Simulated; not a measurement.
**Mo wire along [100], 8 atoms a period: bands by functional and under strain**

Wanted: the relaxed geometry and the bands of the Mo wire along [100], 8 atoms a period.

Method: DFT PBE, plane waves, PAW; relaxation of a wire's period, in the first sound run; inputs show where later runs differ.

Most raw output is cut from this account.

## (1) Starting point

The cell holds 8 atoms: 8 Mo. Its edges and angles: a = 13.120 Å, b = 11.540 Å, c = 3.160 Å, α = 90.0°, β = 90.0°, γ = 90.0°. Vacuum lies along a and b. The structure's axis is c.

## (2) Relaxation of atoms and period

Band widths follow the bond lengths, so the wire is relaxed first. The atoms and the third cell vector are free; the box across stays fixed as vacuum. A Fermi-Dirac smearing is set since the result may be a metal. The pressure printed is a third of the stress's trace over the whole box, vacuum included; only the stress along the axis is relaxed.

File input.yaml:

```yaml
crystal:
  lattice:
    - [13.12, 0.0, 0.0]
    - [0.0, 11.54, 0.0]
    - [0.0, 0.0, 3.16]
  atoms:
    - { symbol: Mo, position: [0.259146341, 0.431542461, 0.0] }
    - { symbol: Mo, position: [0.5, 0.431542461, 0.0] }
    - { symbol: Mo, position: [0.5, 0.705372617, 0.0] }
    - { symbol: Mo, position: [0.740853659, 0.431542461, 0.0] }
    - { symbol: Mo, position: [0.379573171, 0.294627383, 0.5] }
    - { symbol: Mo, position: [0.379573171, 0.568457539, 0.5] }
    - { symbol: Mo, position: [0.620426829, 0.294627383, 0.5] }
    - { symbol: Mo, position: [0.620426829, 0.568457539, 0.5] }
kpoints:
  mp_grid: { grid: [1, 1, 26] }
scf:
  occupations: { method: fermi_dirac, width: 0.05 }
hamiltonian:
  xc: pbe
relax:
  cell: { fix: [a, b, alpha, beta, gamma] }
  max_steps: 60
```

Command:

```bash
$ dft run input.yaml --threads 4 --pin off --max-ram 16384MiB --backend cpu --events-out ev --progress --plain --runs-dir out
```

The job ended after 2.7 min (4 threads of Arm Neoverse V1, shared host; peak memory 1.1 GiB).

Step by step:

```csv
step,energy less that of the first step (eV),largest force component (eV/Å),pressure (GPa),volume (Å³)
1,0.0000,3.0773,-6.67,478.44
2,-1.8464,0.9818,-0.91,467.02
3,-2.0817,0.8114,0.83,461.51
4,-2.1343,0.2031,0.13,459.83
5,-2.1447,0.2050,0.07,461.66
6,-2.1912,0.3794,0.22,467.81
7,-1.4157,2.1003,1.44,484.54
8,-2.2238,0.4335,0.20,471.24
9,-2.2376,0.1200,-0.01,469.22
10,-2.2379,0.1325,0.15,468.71
11,-2.2418,0.0420,-0.01,468.82
12,-2.2420,0.0140,0.01,468.53
13,-2.2420,0.0022,0.00,468.61
14*,-2.2413,0.0022,0.00,468.61
```

Relaxation steps marked * repeat the geometry before them on a plane-wave basis chosen anew for their cell, so energy and pressure can jump there. Relaxation step 7 was tried and not accepted.

The run keeps the 4 symmetry operations that it works with, so distortions that break them were not tested.

```csv
cell as run,before,after,change
c (Å),3.160,3.095,-2.1 %
```

The atoms that moved most (Å, along periodic axes as changes of fractional coordinates times the final cell, across vacuum about the mean position):

```csv
atom,dx,dy,dz,length
Mo1,0.244,-0.165,0.000,0.294
Mo4,-0.244,-0.165,0.000,0.294
Mo3,0.000,-0.176,0.000,0.176
Mo7,0.088,0.144,0.000,0.168
Mo5,-0.088,0.144,0.000,0.168
Mo8,-0.078,0.071,0.000,0.105
Mo6,0.078,0.071,0.000,0.105
Mo2,0.000,0.078,0.000,0.078
```

Numbers from this step:

```
energy at zero smearing    : -39634.9490 eV
cell length along the wire : 3.095 Å
```

The cell's length comes to 3.095 Å with spin left out.

## (3) The wire at its relaxed period

This step: DFT PBE, plane waves, PAW; bands of a perfect wire.

At the relaxed period the bands are computed along the axis; those that cross an energy going forward count the channels that a perfect wire would open there.

File input.yaml:

```yaml
crystal:
  lattice:
    - [13.12, 0.0, 0.0]
    - [0.0, 11.54, 0.0]
    - [0.0, 0.0, 3.0950913582]
  atoms:
    - { symbol: Mo, position: [0.277715959, 0.41720644, 0.0] }
    - { symbol: Mo, position: [0.5, 0.43834271, 0.0] }
    - { symbol: Mo, position: [0.5, 0.690090102, 0.0] }
    - { symbol: Mo, position: [0.722284041, 0.41720644, 0.0] }
    - { symbol: Mo, position: [0.372883367, 0.307083274, 0.5] }
    - { symbol: Mo, position: [0.385543774, 0.574578803, 0.5] }
    - { symbol: Mo, position: [0.627116633, 0.307083274, 0.5] }
    - { symbol: Mo, position: [0.614456226, 0.574578803, 0.5] }
kpoints:
  mp_grid: { grid: [1, 1, 26] }
  band_path: { path: ["Γ", Z], npoints: 50 }
scf:
  occupations: { method: fermi_dirac, width: 0.05 }
hamiltonian:
  xc: pbe
output:
  dos: { e_range: [-5, 4] }
  write_potential: true
  write_density: true
  volumetric_format: npy
  elf: true
```

Run time: 44 s. Hardware: 4 threads; peak memory 1.6 GiB; 2.9 min of CPU time.

Numbers from this step:

```
energy at zero smearing : -39634.9491 eV
band gap                : 0 eV
```

Electronic bands along the path, in eV, zero at the Fermi level:

```csv
point,band 53,band 54,band 55,band 56,band 57,band 58,band 59,band 60
Γ,-1.12,-0.75,-0.17,-0.17,-0.04,0.03,0.18,0.18
halfway,-1.02,-0.68,-0.63,-0.06,0.21,0.50,0.61,0.69
Z,-0.56,-0.04,0.07,0.26,0.33,0.49,0.83,1.05
```

ELF in the ca plane at fractional y = 0.307, with atoms of Mo within 0.2 Å of it. It is the smooth field of the valence electrons, not physical close to the nuclei.

Values, 24 rows by 16 columns, each cell a mean:
```
0.00 0.00 0.00 0.00 0.00 0.00 0.00 0.00 0.00 0.00 0.00 0.00 0.00 0.00 0.00 0.00
0.02 0.02 0.02 0.02 0.03 0.03 0.04 0.04 0.04 0.04 0.04 0.03 0.03 0.02 0.02 0.02
0.06 0.06 0.07 0.08 0.10 0.12 0.14 0.15 0.16 0.15 0.14 0.12 0.10 0.08 0.07 0.06
0.11 0.11 0.13 0.15 0.19 0.24 0.29 0.33 0.34 0.33 0.29 0.24 0.19 0.15 0.13 0.11
0.15 0.16 0.19 0.23 0.30 0.38 0.45 0.51 0.52 0.51 0.45 0.38 0.30 0.23 0.19 0.16
0.19 0.20 0.23 0.28 0.36 0.44 0.49 0.52 0.52 0.52 0.49 0.44 0.36 0.28 0.23 0.20
0.26 0.27 0.31 0.34 0.36 0.34 0.31 0.29 0.28 0.29 0.31 0.34 0.36 0.34 0.31 0.27
0.45 0.43 0.38 0.32 0.32 0.42 0.51 0.56 0.57 0.56 0.51 0.42 0.32 0.32 0.38 0.43
0.44 0.36 0.23 0.25 0.48 0.69 0.70 0.56 0.44 0.56 0.70 0.69 0.48 0.25 0.23 0.36
0.36 0.29 0.20 0.22 0.41 0.63 0.71 0.66 0.61 0.66 0.71 0.63 0.41 0.22 0.20 0.29
0.40 0.38 0.34 0.29 0.27 0.29 0.32 0.34 0.34 0.34 0.32 0.29 0.27 0.29 0.34 0.38
0.34 0.35 0.39 0.41 0.41 0.38 0.33 0.30 0.28 0.30 0.33 0.38 0.41 0.41 0.39 0.35
0.37 0.38 0.39 0.39 0.36 0.31 0.27 0.23 0.22 0.23 0.27 0.31 0.36 0.39 0.39 0.38
0.39 0.35 0.28 0.24 0.29 0.40 0.49 0.52 0.52 0.52 0.49 0.40 0.29 0.24 0.28 0.35
0.36 0.29 0.19 0.23 0.47 0.69 0.71 0.59 0.48 0.59 0.71 0.69 0.47 0.23 0.19 0.29
0.48 0.42 0.29 0.26 0.43 0.64 0.70 0.64 0.58 0.64 0.70 0.64 0.43 0.26 0.29 0.42
0.38 0.38 0.38 0.35 0.31 0.32 0.35 0.38 0.39 0.38 0.35 0.32 0.31 0.35 0.38 0.38
0.22 0.23 0.27 0.32 0.37 0.39 0.39 0.37 0.36 0.37 0.39 0.39 0.37 0.32 0.27 0.23
0.18 0.18 0.21 0.26 0.34 0.43 0.50 0.54 0.56 0.54 0.50 0.43 0.34 0.26 0.21 0.18
0.14 0.15 0.17 0.21 0.26 0.33 0.40 0.45 0.47 0.45 0.40 0.33 0.26 0.21 0.17 0.15
0.09 0.09 0.10 0.12 0.16 0.19 0.23 0.26 0.27 0.26 0.23 0.19 0.16 0.12 0.10 0.09
0.04 0.04 0.05 0.06 0.07 0.08 0.09 0.10 0.10 0.10 0.09 0.08 0.07 0.06 0.05 0.04
0.01 0.01 0.01 0.01 0.01 0.02 0.02 0.02 0.02 0.02 0.02 0.02 0.01 0.01 0.01 0.01
0.00 0.00 0.00 0.00 0.00 0.00 0.00 0.00 0.00 0.00 0.00 0.00 0.00 0.00 0.00 0.00
```
Columns run along c (3.1 Å), rows up along a (13.1 Å). Atoms in or near the plane, at fractional coordinates: Mo at (0.50, 0.37), Mo at (0.50, 0.63).

Valence density in the ca plane at fractional y = 0.307, with atoms of Mo within 0.2 Å of it. It is the smooth field of the valence electrons, not physical close to the nuclei.

Ten even steps from '_' (0.0 e/Å³) to '@' (6.4 e/Å³), each cell a mean:
```
________________________________
________________________________
________________________________
________________________________
________________________________
________________________________
________________________________
________....----==----....______
______..::++%%@@@@@@%%++::..____
________..--**##%%##**--..______
____________..........__________
________________________________
________________________________
__________..::------::..________
________::++%%@@@@@@%%++::______
________::==##%%%%%%##==::______
____________..........__________
________________________________
________________________________
________________________________
________________________________
________________________________
________________________________
________________________________
```
Columns run along c (3.1 Å), rows up along a (13.1 Å). Atoms in or near the plane, at fractional coordinates: Mo at (0.50, 0.37), Mo at (0.50, 0.63).

Electrostatic potential energy in the ca plane at fractional y = 0.307, with atoms of Mo within 0.2 Å of it. With pseudopotentials it is smooth inside the atoms' cores, unlike the true potential.

Values in eV, 24 rows by 16 columns, each cell a mean:
```
  7   7   7   7   7   7   7   7   7   7   7   7   7   7   7   7
  7   7   7   7   7   7   7   7   7   7   7   7   7   7   7   7
  6   6   6   6   7   7   7   7   7   7   7   7   7   6   6   6
  6   6   6   6   6   7   7   7   7   7   7   7   6   6   6   6
  4   5   5   5   6   6   7   7   7   7   7   6   6   5   5   5
  2   2   3   4   5   5   6   6   6   6   6   5   5   4   3   2
  1   1   1   2   2   1   0  -1  -2  -1   0   1   2   2   1   1
  2   2   0  -3  -9 -19 -31 -39 -42 -39 -31 -19  -9  -3   0   2
  3   2  -2 -12 -30 -51 -66 -68 -68 -68 -66 -51 -30 -12  -2   2
  3   3   0  -7 -21 -39 -55 -61 -63 -61 -55 -39 -21  -7   0   3
  5   4   3   2  -1  -6 -12 -17 -19 -17 -12  -6  -1   2   3   4
  5   5   5   5   4   4   3   3   3   3   3   4   4   5   5   5
  5   5   4   4   3   2   1   0   0   0   1   2   3   4   4   5
  4   4   2  -1  -7 -16 -27 -34 -37 -34 -27 -16  -7  -1   2   4
  3   2  -2 -11 -28 -49 -64 -67 -68 -67 -64 -49 -28 -11  -2   2
  3   2  -1  -9 -24 -43 -59 -65 -66 -65 -59 -43 -24  -9  -1   2
  1   1   1   0  -3  -8 -15 -20 -22 -20 -15  -8  -3   0   1   1
  1   1   2   3   3   3   3   3   3   3   3   3   3   3   2   1
  3   3   4   4   5   6   6   6   6   6   6   6   5   4   4   3
  5   5   5   6   6   6   7   7   7   7   7   6   6   6   5   5
  6   6   6   6   6   7   7   7   7   7   7   7   6   6   6   6
  6   6   6   6   7   7   7   7   7   7   7   7   7   6   6   6
  7   7   7   7   7   7   7   7   7   7   7   7   7   7   7   7
  7   7   7   7   7   7   7   7   7   7   7   7   7   7   7   7
```
Columns run along c (3.1 Å; values clipped at the 3rd and 97th percentile), rows up along a (13.1 Å). Atoms in or near the plane, at fractional coordinates: Mo at (0.50, 0.37), Mo at (0.50, 0.63).

Between Γ and Z the bands cross the Fermi level 5 times, so a perfect wire would conduct at least 5 G₀, with spin left out.

## (4) Levels at the same atoms, k-mesh 1×1×20

This step: DFT LDA, plane waves, PAW; bands of a perfect wire at the PBE geometry.

The atoms stay at the PBE geometry and the functional changes. At fixed atoms LDA and the gradient-corrected functionals usually give like bands; this run checks that. Against the first PBE run of this kind, the mesh along the wire has 20 points against 26.

input.yaml, as its differences from that of step 3:

```diff
@@ -15,3 +15,3 @@
 kpoints:
-  mp_grid: { grid: [1, 1, 26] }
+  mp_grid: { grid: [1, 1, 20] }
   band_path: { path: ["Γ", Z], npoints: 50 }
@@ -20,8 +20,2 @@
 hamiltonian:
-  xc: pbe
-output:
-  dos: { e_range: [-5, 4] }
-  write_potential: true
-  write_density: true
-  volumetric_format: npy
-  elf: true
+  xc: lda
```

The job ended after 36 s (4 threads; peak memory 1.4 GiB).

This step gave:

| Property | Result |
| --- | --- |
| energy at zero smearing | -38727.7120 eV |

The electronic bands at the labelled points (eV, zero at the Fermi level):

```csv
point,band 53,band 54,band 55,band 56,band 57,band 58,band 59,band 60
Γ,-1.11,-0.74,-0.19,-0.17,-0.05,0.01,0.15,0.17
halfway,-1.01,-0.67,-0.62,-0.05,0.21,0.49,0.61,0.68
Z,-0.55,-0.03,0.07,0.27,0.33,0.49,0.81,1.04
```

Bands cross the Fermi level, as under PBE at the relaxed period.

## (5) Levels at the same atoms, k-mesh 1×1×20 (run 2)

This step: DFT PBEsol, plane waves, PAW; bands of a perfect wire at the PBE geometry.

input.yaml, as its differences from that of step 4:

```diff
@@ -20,2 +20,2 @@
 hamiltonian:
-  xc: lda
+  xc: pbesol
```

Wall time 37 s (4 threads); peak memory 1.4 GiB.

Bands cross the Fermi level, as under PBE at the relaxed period.

## (6) Levels at the same atoms, cutoff 500 eV, k-mesh 1×1×20

This step: DFT r2SCAN, plane waves, PAW; bands of a perfect wire at the PBE geometry.

The atoms stay at the PBE geometry and the functional changes. r2SCAN also reads the kinetic-energy density; it often gives larger moments and wider gaps than PBE, at a higher cost. Against the first PBE run of this kind, the cutoff is 500 eV against 420 and the mesh along the wire has 20 points against 26.

input.yaml, as its differences from that of step 5:

```diff
@@ -20,2 +20,2 @@
 hamiltonian:
-  xc: pbesol
+  xc: r2scan
```

Elapsed: 69 s, on 4 threads; peak memory 2.4 GiB.

Bands cross the Fermi level, as under PBE at the relaxed period.

## (7) Two-component spinors, k-mesh 1×1×17

This step: DFT PBE, plane waves, fully relativistic PAW; bands of a perfect wire with spin-orbit coupling.

Spin-orbit coupling mixes the spins and splits bands that cross or touch without it, so it can open or close channels. Fully relativistic datasets take the place of the scalar ones. Against the first PBE run of this kind, the mesh along the wire has 17 points against 26.

input.yaml, as its differences from that of step 6:

```diff
@@ -15,3 +15,3 @@
 kpoints:
-  mp_grid: { grid: [1, 1, 20] }
+  mp_grid: { grid: [1, 1, 17] }
   band_path: { path: ["Γ", Z], npoints: 50 }
@@ -20,2 +20,6 @@
 hamiltonian:
-  xc: r2scan
+  xc: pbe
+  pseudopotentials: { kind: paw_fr }
+magnetization:
+  noncollinear: true
+  spin_orbit: true
```

Wall time 6 min (4 threads); peak memory 4.8 GiB; 24 min of CPU time.

Numbers from this step:

```yaml
energy_at_zero_smearing: -39644.3035 eV
```

The electronic bands at the labelled points (eV, zero at the Fermi level):

```csv
point,band 109,band 110,band 111,band 112,band 113,band 114,band 115,band 116
Γ,-0.18,-0.18,-0.16,-0.16,-0.04,-0.04,0.02,0.02
halfway,-0.64,-0.62,-0.08,-0.06,0.20,0.22,0.49,0.51
Z,0.06,0.06,0.23,0.23,0.35,0.35,0.48,0.48
```

Bands cross the Fermi level, as under PBE at the relaxed period, with no moment.

## (8) Strain along the wire, period over the relaxed period 0.97, k-mesh 1×1×20

This step: DFT PBE, plane waves, PAW; relaxation at a fixed period.

The period is set to 0.97 times the relaxed one and the atoms relax within it: strain changes bond lengths and angles, which shifts the bands against each other. Against the first PBE run of this kind, the mesh along the wire has 20 points against 26.

The cell differs from the one that the last finished run ended in (c 3.095 → 3.002 Å).

input.yaml, as its differences from that of step 7:

```diff
@@ -4,3 +4,3 @@
     - [0.0, 11.54, 0.0]
-    - [0.0, 0.0, 3.0950913582]
+    - [0.0, 0.0, 3.0022386174]
   atoms:
@@ -15,3 +15,3 @@
 kpoints:
-  mp_grid: { grid: [1, 1, 17] }
+  mp_grid: { grid: [1, 1, 20] }
   band_path: { path: ["Γ", Z], npoints: 50 }
@@ -21,5 +21,6 @@
   xc: pbe
-  pseudopotentials: { kind: paw_fr }
-magnetization:
-  noncollinear: true
-  spin_orbit: true
+relax:
+  max_steps: 40
+  f_tol: 0.02
+output:
+  stress: true
```

Wall time 86 s (4 threads); peak memory 1.5 GiB.

Relaxation path:

```csv
step,energy less that of the first step (eV),largest force component (eV/Å)
1,0.0000,0.6693
2,0.0257,0.5246
3,-0.0519,0.1567
4,-0.0510,0.1266
5,-0.0566,0.0532
6,-0.0574,0.0242
7,-0.0572,0.0537
8,-0.0577,0.0149
```

Relaxation steps 2, 4, 7 were tried and not accepted.

The run keeps the 4 symmetry operations that it works with, so distortions that break them were not tested.

The atoms that moved most (Å):

```csv
atom,dx,dy,dz,length
Mo7,-0.060,-0.045,0.000,0.075
Mo5,0.060,-0.045,0.000,0.075
Mo3,0.000,0.046,0.000,0.046
Mo8,0.033,0.029,0.000,0.044
Mo6,-0.033,0.029,0.000,0.044
Mo2,0.000,0.035,0.000,0.035
Mo1,0.013,-0.025,0.000,0.028
Mo4,-0.013,-0.025,0.000,0.028
```

Final coordinates:

```xyz
8
Lattice="13.1200 0.0000 0.0000 0.0000 11.5400 0.0000 0.0000 0.0000 3.0022" Properties=species:S:1:pos:R:3
Mo    3.6562    4.7900    0.0000
Mo    6.5600    5.0936    0.0000
Mo    6.5600    8.0094    0.0000
Mo    9.4638    4.7900    0.0000
Mo    4.9527    3.4988    1.5011
Mo    5.0256    6.6597    1.5011
Mo    8.1673    3.4988    1.5011
Mo    8.0944    6.6597    1.5011
```

Numbers from this step:

```yaml
energy_at_zero_smearing: -39634.8324 eV
```

(Part 1 of 2 ends here.)

[Logs are printed without paths, hosts, clocks, repeated set-up lines and the standing remarks that a program may print on its own settings, such as how far it seeks lower states.]

[Hosts, paths, dates, database ids (printed as entryN), source tags and the programs' standing remarks are cut or masked in the printed files.]
